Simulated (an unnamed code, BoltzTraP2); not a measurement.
# BiB (invented, wurtzite type): band edges, effective masses and transport, part 2 of 3

How do electrons and holes move in BiB (invented, wurtzite type)? Find the band edges, their curvature and the transport coefficients against doping.

unnamed code; DFT PBE, scalar-relativistic, plane waves, PAW.

So far, gap on the ground-state mesh (eV): step 2 (a first look on a coarse mesh) 0.0873; step 3 (relaxing the structure, k-mesh 12×12×6, smearing width 0.01 eV) 0.0253; step 4 (relaxing the structure, k-mesh 12×12×8, smearing width 0.1 eV) 0.0256; step 5 (tighter thresholds) 0.0252. The relaxed cell has a = 3.889, c = 6.408 Å (conventional setting).

## (6) Band mesh and path

A mesh of 18×18×10 points at fixed density shows where the extrema lie and feeds the interpolation.

File input.yaml:

```yaml
crystal:
  lattice:
    - [3.888871816, 0.0, 0.0]
    - [-1.944435908, 3.3678617847, 0.0]
    - [0.0, 0.0, 6.4079218904]
  atoms:
    - { symbol: B, position: [0.3333333333, 0.6666666667, 9.32205e-05] }
    - { symbol: B, position: [0.6666666667, 0.3333333333, 0.5000932205] }
    - { symbol: Bi, position: [0.3333333333, 0.6666666667, 0.3749067795] }
    - { symbol: Bi, position: [0.6666666667, 0.3333333333, 0.8749067795] }
kpoints:
  mp_grid: { grid: [12, 12, 8] }
  band_path:
    path:
      - [[0.0, 0.0, 0.0], [0.5, 0.0, 0.0], [0.33333333, 0.33333333, 0.0], [0.0, 0.0, 0.0], [0.0, 0.0, 0.5], [0.5, 0.0, 0.5], [0.33333333, 0.33333333, 0.5], [0.0, 0.0, 0.5]]
      - [[0.5, 0.0, 0.5], [0.5, 0.0, 0.0]]
      - [[0.33333333, 0.33333333, 0.5], [0.33333333, 0.33333333, 0.0]]
    npoints: 8
hamiltonian:
  xc: pbe
scf:
  occupations: { method: fermi_dirac, width: 0.025 }
  n_extra_bands: 10
output:
  eigenvalues: true
  boltztrap: { nscf_kmesh: [18, 18, 10] }
checkpoint:
  read: start.run
  write: ck
  compress: false
  write_wavefunctions: false
  write_every: 100000
```

Command:

```bash
> dft run input.yaml --threads 2 --pin off --max-ram 5120MiB --backend cpu --events-out ev --progress --plain --runs-dir out
```

Numbers of over 12 decimals in the logs are rounded to 6 here.

The program printed:

```text
Warning: checkpoint.read: basis.xc_grid differs: saved 2, current 1 (points along each axis for each point of the dense box; where the key is left out runs that use forces, runs that use the stress, dielectric runs by a finite field, finite-displacement phonons, runs of phonons.displacement_patterns under a GGA or a meta-GGA, phonons by method: dfpt, dielectric runs by the response, runs on support functions, runs on [...]
[...]
Crystal: 4 atoms, lattice volume = 83.926 Å³
Basis set: ecut = 420 eV, 1677 PW (Γ)
Bands: 28, of which v1, the nominal top of the filled ones, is band 18 counted from 1 (17 counted from 0)
Symmetry: 12 space group operations
[...]
k-points: 95 of 1152 (time reversal used)
[...]
SCF iter   3: F=-25101.716224 eV  HF=-25101.716224 eV  |F-HF|=1.46e-11  |Δ(HF+E_count)|=  2.55e-11  Δρ=1.79e-7  dr2=2.62e-11  ethr=1.00e-12  ⟨swp⟩=1.0  Hψ=5702  notcnv=0
SCF 1 converged in 3 iterations: F = -25101.716224 eV  dr2 = 2.62e-11
[...]
NSCF: frozen V_eff on 75 k-points
[...]
SCF converged after 3 iterations
Free energy (F): -25101.716224 eV
[...]
Internal energy: -25101.716097 eV  (E = F + TS)
E sigma→0 (E₀):  -25101.716161 eV
Entropy (-TS):   -0.000127 eV (-0.032 meV/atom)
Fermi energy:    10.448942 eV
[...]
--- Band table (eV; the first three rows and the last of 95) ---
  k-point 0: bands = [... 14 lower, 8.7482, 10.2214, 10.4303, 10.4303, 10.4555, 10.6489, 12.9589, 12.9589, ... 6 higher]
  k-point 1: bands = [... 14 lower, 8.7939, 9.2856, 10.3281, 10.3281, 10.4984, 11.3488, 13.0600, 13.0600, ... 6 higher]
  k-point 2: bands = [... 14 lower, 8.9285, 8.9285, 10.0712, 10.0712, 10.6268, 11.6629, 13.3209, 13.3209, ... 6 higher]
  k-point 94: bands = [... 14 lower, 5.6685, 5.6685, 8.1358, 8.1358, 11.8047, 11.8047, 14.4562, 14.4562, ... 6 higher]
```

Elapsed: 28 s, on 2 threads of Arm Neoverse V2, shared host; peak memory 0.48 GiB.

Electronic bands along the path, in eV, zero at the Fermi level of the run; # counts the bands kept:

| point | #3 | #4 | #5 | #6 | #7 | #8 | #9 | #10 |
| --- | --- | --- | --- | --- | --- | --- | --- | --- |
| Γ | -1.70 | -0.23 | -0.02 | -0.02 | 0.01 | 0.20 | 2.51 | 2.51 |
| halfway | -3.92 | -2.76 | -1.46 | -1.00 | 0.92 | 1.58 | 3.39 | 3.41 |
| M | -5.03 | -3.48 | -3.09 | -1.70 | 0.59 | 1.58 | 3.15 | 4.06 |
| halfway | -5.08 | -4.22 | -3.24 | -2.80 | 2.12 | 2.13 | 2.60 | 4.71 |
| K | -5.58 | -3.83 | -3.83 | -3.59 | 1.53 | 3.26 | 3.26 | 5.75 |
| halfway | -4.42 | -3.61 | -1.74 | -1.62 | 1.91 | 2.05 | 2.95 | 3.17 |
| Γ | -1.70 | -0.23 | -0.02 | -0.02 | 0.01 | 0.20 | 2.51 | 2.51 |
| halfway | -1.52 | -1.52 | -0.38 | -0.38 | 0.18 | 1.21 | 2.87 | 2.87 |
| A | -1.02 | -1.02 | -1.02 | -1.02 | 0.68 | 0.68 | 3.61 | 3.61 |
| halfway | -3.11 | -3.11 | -2.04 | -2.04 | 1.28 | 1.28 | 3.36 | 3.36 |
| L | -2.81 | -2.81 | -2.74 | -2.74 | 0.58 | 0.58 | 2.31 | 2.31 |
| halfway | -4.01 | -4.01 | -2.46 | -2.46 | 1.21 | 1.21 | 3.24 | 3.24 |
| H | -4.78 | -4.78 | -2.31 | -2.31 | 1.36 | 1.36 | 4.01 | 4.01 |
| halfway | -3.02 | -3.02 | -2.81 | -2.81 | 1.99 | 1.99 | 3.36 | 3.36 |
| A | -1.02 | -1.02 | -1.02 | -1.02 | 0.68 | 0.68 | 3.61 | 3.61 |
| jump to L | -2.81 | -2.81 | -2.74 | -2.74 | 0.58 | 0.58 | 2.31 | 2.31 |
| halfway | -4.26 | -3.28 | -2.56 | -2.06 | 0.70 | 0.72 | 3.04 | 3.42 |
| M | -5.03 | -3.48 | -3.09 | -1.70 | 0.59 | 1.58 | 3.15 | 4.06 |
| jump to H | -4.78 | -4.78 | -2.31 | -2.31 | 1.36 | 1.36 | 4.01 | 4.01 |
| halfway | -5.37 | -4.01 | -3.13 | -3.13 | 2.30 | 2.39 | 2.39 | 5.00 |
| K | -5.58 | -3.83 | -3.83 | -3.59 | 1.53 | 3.26 | 3.26 | 5.75 |

No band crosses the Fermi level on this path.

## (7) Search between mesh points

An extremum need not lie on a mesh point. Small steps around each candidate give slope and curvature, and a Newton step moves towards the true extremum.

input.yaml, the sections that differ from step 6:

```yaml
kpoints:
  mp_grid: { grid: [12, 12, 8] }
output:
  eigenvalues: true
  eigenstates:
    kpoints:
      - [0.0, -0.5, 0.4]
      - [0.030344251, -0.515172126, 0.4]
      - [0.0, -0.473721108, 0.4]
      - [0.0, -0.5, 0.45]
      - [0.021456626, -0.49214633, 0.4]
      - [0.021456626, -0.529310296, 0.4]
      - [0.021456626, -0.510728313, 0.435355339]
      - [0.021456626, -0.510728313, 0.364644661]
      - [0.0, -0.481418017, 0.435355339]
      - [0.0, -0.481418017, 0.364644661]
      - [-0.030344251, -0.484827874, 0.4]
      - [0.0, -0.526278892, 0.4]
      - [0.0, -0.5, 0.35]
      - [-0.021456626, -0.50785367, 0.4]
      - [-0.021456626, -0.470689704, 0.4]
      - [-0.021456626, -0.489271687, 0.364644661]
      - [-0.021456626, -0.489271687, 0.435355339]
      - [0.0, -0.518581983, 0.364644661]
      - [0.0, -0.518581983, 0.435355339]
# crystal, hamiltonian, scf, checkpoint: as in step 6
```

The program printed:

```text
[...]
Crystal: 4 atoms, lattice volume = 83.926 Å³
Basis set: ecut = 420 eV, 1677 PW (Γ)
Bands: 28, of which v1, the nominal top of the filled ones, is band 18 counted from 1 (17 counted from 0)
Symmetry: 12 space group operations
[...]
k-points: 95 of 1152 (time reversal used)
[...]
SCF iter   3: F=-25101.716224 eV  HF=-25101.716224 eV  |F-HF|=1.46e-11  |Δ(HF+E_count)|=  2.55e-11  Δρ=1.79e-7  dr2=2.62e-11  ethr=1.00e-12  ⟨swp⟩=1.0  Hψ=5702  notcnv=0
SCF 1 converged in 3 iterations: F = -25101.716224 eV  dr2 = 2.62e-11
[...]
SCF converged after 3 iterations
Free energy (F): -25101.716224 eV
[...]
Internal energy: -25101.716097 eV  (E = F + TS)
E sigma→0 (E₀):  -25101.716161 eV
Entropy (-TS):   -0.000127 eV (-0.032 meV/atom)
Fermi energy:    10.448942 eV
[...]
--- Band table (eV; the first three rows and the last of 95) ---
  k-point 0: bands = [... 14 lower, 8.7482, 10.2214, 10.4303, 10.4303, 10.4555, 10.6489, 12.9589, 12.9589, ... 6 higher]
  k-point 1: bands = [... 14 lower, 8.7939, 9.2856, 10.3281, 10.3281, 10.4984, 11.3488, 13.0600, 13.0600, ... 6 higher]
  k-point 2: bands = [... 14 lower, 8.9285, 8.9285, 10.0712, 10.0712, 10.6268, 11.6629, 13.3209, 13.3209, ... 6 higher]
  k-point 94: bands = [... 14 lower, 5.6685, 5.6685, 8.1358, 8.1358, 11.8047, 11.8047, 14.4562, 14.4562, ... 6 higher]
```

It took 9.2 s on 2 threads; peak memory 0.42 GiB.

## (8) Locating the extrema

input.yaml, the sections that differ from step 7:

```yaml
output:
  eigenvalues: true
  eigenstates:
    kpoints:
      - [0.0, -0.5, 0.382937039]
      - [0.01011475, -0.505057375, 0.382937039]
      - [0.0, -0.491240369, 0.382937039]
      - [0.0, -0.5, 0.399603706]
      - [0.007152209, -0.49738211, 0.382937039]
      - [0.007152209, -0.509770099, 0.382937039]
      - [0.007152209, -0.503576104, 0.394722152]
      - [0.007152209, -0.503576104, 0.371151926]
      - [0.0, -0.493806006, 0.394722152]
      - [0.0, -0.493806006, 0.371151926]
      - [-0.01011475, -0.494942625, 0.382937039]
      - [0.0, -0.508759631, 0.382937039]
      - [0.0, -0.5, 0.366270373]
      - [-0.007152209, -0.50261789, 0.382937039]
      - [-0.007152209, -0.490229901, 0.382937039]
      - [-0.007152209, -0.496423896, 0.371151926]
      - [-0.007152209, -0.496423896, 0.394722152]
      - [0.0, -0.506193994, 0.371151926]
      - [0.0, -0.506193994, 0.394722152]
# crystal, kpoints, hamiltonian, scf, checkpoint: as in step 7
```

The program printed:

```text
[...]
Crystal: 4 atoms, lattice volume = 83.926 Å³
Basis set: ecut = 420 eV, 1677 PW (Γ)
Bands: 28, of which v1, the nominal top of the filled ones, is band 18 counted from 1 (17 counted from 0)
Symmetry: 12 space group operations
[...]
k-points: 95 of 1152 (time reversal used)
[...]
--- Band table (eV; the first three rows and the last of 95) ---
  k-point 0: bands = [... 14 lower, 8.7482, 10.2214, 10.4303, 10.4303, 10.4555, 10.6489, 12.9589, 12.9589, ... 6 higher]
  k-point 1: bands = [... 14 lower, 8.7939, 9.2856, 10.3281, 10.3281, 10.4984, 11.3488, 13.0600, 13.0600, ... 6 higher]
  k-point 2: bands = [... 14 lower, 8.9285, 8.9285, 10.0712, 10.0712, 10.6268, 11.6629, 13.3209, 13.3209, ... 6 higher]
  k-point 94: bands = [... 14 lower, 5.6685, 5.6685, 8.1358, 8.1358, 11.8047, 11.8047, 14.4562, 14.4562, ... 6 higher]
[key lines of the parts left out:]
SCF converged after 3 iterations
Free energy (F): -25101.716224 eV
Fermi energy:    10.448942 eV
```

Elapsed: 9.2 s, on 2 threads; peak memory 0.43 GiB.

## (9) Effective masses

Central differences along 13 directions give the curvature at each extremum. Two step lengths are used, which the caption names.

input.yaml, the sections that differ from step 8:

```yaml
output:
  eigenvalues: true
  eigenstates:
    kpoints:
      - [0.0, 0.0, 0.0]
      - [0.004951465, -0.002475733, 0.0]
      - [0.0, 0.004288095, 0.0]
      - [0.0, 0.0, 0.00815882]
      - [0.003501215, 0.001281534, 0.0]
      - [0.003501215, -0.004782748, 0.0]
      - [0.003501215, -0.001750607, 0.005769157]
      - [0.003501215, -0.001750607, -0.005769157]
      [... 204 more points cut here ...]
# crystal, kpoints, hamiltonian, scf, checkpoint: as in step 8
```

The program printed:

```text
[...]
Crystal: 4 atoms, lattice volume = 83.926 Å³
Basis set: ecut = 420 eV, 1677 PW (Γ)
Bands: 28, of which v1, the nominal top of the filled ones, is band 18 counted from 1 (17 counted from 0)
Symmetry: 12 space group operations
[...]
k-points: 95 of 1152 (time reversal used)
[...]
SCF iter   3: F=-25101.716224 eV  HF=-25101.716224 eV  |F-HF|=1.46e-11  |Δ(HF+E_count)|=  2.55e-11  Δρ=1.79e-7  dr2=2.62e-11  ethr=1.00e-12  ⟨swp⟩=1.0  Hψ=5702  notcnv=0
SCF 1 converged in 3 iterations: F = -25101.716224 eV  dr2 = 2.62e-11
[...]
SCF converged after 3 iterations
Free energy (F): -25101.716224 eV
[...]
Internal energy: -25101.716097 eV  (E = F + TS)
E sigma→0 (E₀):  -25101.716161 eV
Entropy (-TS):   -0.000127 eV (-0.032 meV/atom)
Fermi energy:    10.448942 eV
[...]
--- Band table (eV; the first three rows and the last of 95) ---
  k-point 0: bands = [... 14 lower, 8.7482, 10.2214, 10.4303, 10.4303, 10.4555, 10.6489, 12.9589, 12.9589, ... 6 higher]
  k-point 1: bands = [... 14 lower, 8.7939, 9.2856, 10.3281, 10.3281, 10.4984, 11.3488, 13.0600, 13.0600, ... 6 higher]
  k-point 2: bands = [... 14 lower, 8.9285, 8.9285, 10.0712, 10.0712, 10.6268, 11.6629, 13.3209, 13.3209, ... 6 higher]
  k-point 94: bands = [... 14 lower, 5.6685, 5.6685, 8.1358, 8.1358, 11.8047, 11.8047, 14.4562, 14.4562, ... 6 higher]
```

It took 25 s on 2 threads; peak memory 0.47 GiB.

This step gave:

```yaml
gap: 0.0252 eV
least_direct_gap_at_the_extrema: 0.0252 eV
```

Principal masses from central differences at 0.008 and 0.03 1/Å; none where several bands meet, where no mass tensor could be fitted or where the gap at the point is too small for a parabola; further search points (duplicates, points on the flank of a listed extremum, points without a mass tensor) are left out. Band extrema:

| band | point | k1 | k2 | k3 | valleys in the zone | degeneracy | E - E_VBM (eV) | direct gap there (eV) | m1 (m_e) | m2 (m_e) | m3 (m_e) | DOS mass of one valley (m_e) | conductivity mass (m_e) | non-parabolicity (1/eV) |
| --- | --- | --- | --- | --- | --- | --- | --- | --- | --- | --- | --- | --- | --- | --- |
| conduction | Γ | 0 | 0 | 0 | 1 | 1 | 0.0252 | 0.0252 | - | - | - | - | - | - |
| conduction | M | 0 | -0.5 | 0 | 3 | 1 | 0.6108 | 2.293 | 0.13 | 1.54 | 1.93 | 0.729 | 0.338 | - |
| valence | Γ | 0 | 0 | 0 | 1 | 2 | 0 | 0.0252 | - | - | - | - | - | - |

Cartesian directions of the cell. Directional masses, by row:

| band | point | branch from the edge | offset from the edge (eV) | m along 100 (m_e) | m along 010 (m_e) | m along 001 (m_e) | m along 110 (m_e) | m along 101 (m_e) | m along 011 (m_e) | m along 111 (m_e) |
| --- | --- | --- | --- | --- | --- | --- | --- | --- | --- | --- |
| conduction | Γ | 1 | 0 | 0.0918 | 0.0918 | 1.33 | 0.0918 | 0.172 | 0.172 | 0.133 |
| conduction | M | 1 | 0 | 0.13 | 1.93 | 1.55 | 0.243 | 0.239 | 1.73 | 0.338 |
| valence | Γ | 1 | 0 | 0.543 | 0.543 | 0.532 | 0.543 | 0.537 | 0.537 | 0.539 |

The band alignment (eV, zero at the valence-band maximum):

|  | energy (eV) |
| --- | --- |
| conduction Γ | 0.03 |
| conduction general | 0.41 |
| conduction M | 0.61 |
| valence Γ | 0.00 |
| valence Γ | 0.00 |

The refined gap is 0.025 eV, within a few meV of the value on the ground-state mesh. Spin–orbit coupling is left out, and with these heavy atoms it can move the edges and change the masses.

(Continued in part 3 of 3.)

[Launcher and loader lines and one remark on files are left out of these logs.]

[Logs are printed without paths, hosts, clocks, repeated set-up lines and the standing remarks that a program may print on its own settings, such as how far it seeks lower states.]

[Hosts, paths, dates, database ids (printed as entryN), source tags and the programs' standing remarks are cut or masked in the printed files.]
